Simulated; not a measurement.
System: VCuPt in the AlB2 type, space group P-6m2.

It takes space group P-6m2 (No. 187, hexagonal). Conventional cell: a = 4.174 Å, b = 4.174 Å, c = 2.575 Å, α = 90.00°, β = 90.00°, γ = 120.00°. Nearest to V lie 2 V at 2.58 Å and 6 Pt at 2.73 Å and 6 Cu at 2.73 Å. Cu has 3 Pt at 2.41 Å and 2 Cu at 2.58 Å and 6 V at 2.73 Å nearest. Nearest to Pt lie 3 Cu at 2.41 Å and 2 Pt at 2.58 Å and 6 V at 2.73 Å. Farther neighbours are not listed.

```
V Cu Pt
1.0
     4.17429    0.00000    0.00000
    -2.08715    3.61505    0.00000
     0.00000    0.00000    2.57543
V Cu Pt
1 1 1
Direct
  0.00000 0.00000 0.00000
  0.33333 0.66667 0.50000
  0.66667 0.33333 0.50000
```

Level of theory: DFT LDA, scalar-relativistic, plane waves, PAW; PAW set soft_1. Run with cutoff 420 eV, 6×6×9 k-mesh, Methfessel-Paxton occupations, smearing width 0.2 eV, 18×18×20 scattering mesh, 3×3×3 q-mesh, PAW set soft 1. This run has no spin polarisation, although V can carry a moment. No spin–orbit coupling, which matters for Pt. The structure is a hand-built model.

The structure was built from a prototype and need not be the compound's stable phase.

Q: What does the calculation give for the Eliashberg function α²F against phonon energy?

λ = 2∫α²F(ω)/ω dω weights soft modes most: the lower half of the spectrum holds 46 % of the area but 63 % of λ. Twice the integral of α²F/ω over this curve gives λ = 0.91, half of it from below 15.6 meV. Distinct peaks of the Eliashberg function α²F (α²F) stand at 6.9, 15.3, 20.1, 21.2 and 24.3 meV; the one at 15.3 meV is strongest.

The Eliashberg function α²F has structure finer than the step of the table below, so its rows give means over 2 meV, whole bins alone (the curve runs from 0.14 to 35.8 meV). Peaks (meV: height): α²F 6.9: 0.750, 15.3: 1.11, 20.1: 0.664, 24.3: 0.959; V 15.3: 0.741, 20.1: 0.532, 21.2: 0.477, 24.3: 0.831; Cu 6.9: 0.182, 15.3: 0.246, 20.9: 0.0921, 24.3: 0.069; Pt 6.9: 0.553, 17.0: 0.222.

The Eliashberg function α²F by phonon energy; means over each step:

```tsv
phonon energy (meV)	α²F	V	Cu	Pt
2	0.00144	2.0e-4	3.1e-4	9.2e-4
4	0.0150	0.00140	0.00531	0.00832
6	0.222	0.00629	0.0668	0.149
8	0.164	0.00636	0.0566	0.101
10	0.0844	0.0136	0.0319	0.0389
12	0.122	0.0505	0.0303	0.0414
14	0.323	0.188	0.0723	0.0633
16	0.509	0.275	0.111	0.123
18	0.380	0.241	0.0413	0.0979
20	0.512	0.392	0.0613	0.0590
22	0.345	0.273	0.0435	0.0289
24	0.479	0.403	0.0441	0.0318
26	0.146	0.107	0.00939	0.0297
28	0.0328	0.00687	0.00179	0.0241
30	0.0326	0.00471	0.00166	0.0262
32	0.0425	0.00334	0.0339	0.00527
34	0.0450	0.00222	0.0358	0.00707
```

Run time: 19 min on 4 threads of Arm Neoverse V1, shared host (DFPT phonons and electron-phonon coupling, LDA, VCuPt, 3 atoms, k-mesh 6×6×9, cutoff 420 eV, q-mesh 3×3×3, dense mesh 18×18×20).

[Logs are printed without paths, hosts, clocks, repeated set-up lines and the standing remarks that a program may print on its own settings, such as how far it seeks lower states.]

[Hosts, paths, dates, database ids (printed as entryN), source tags and the programs' standing remarks are cut or masked in the printed files.]
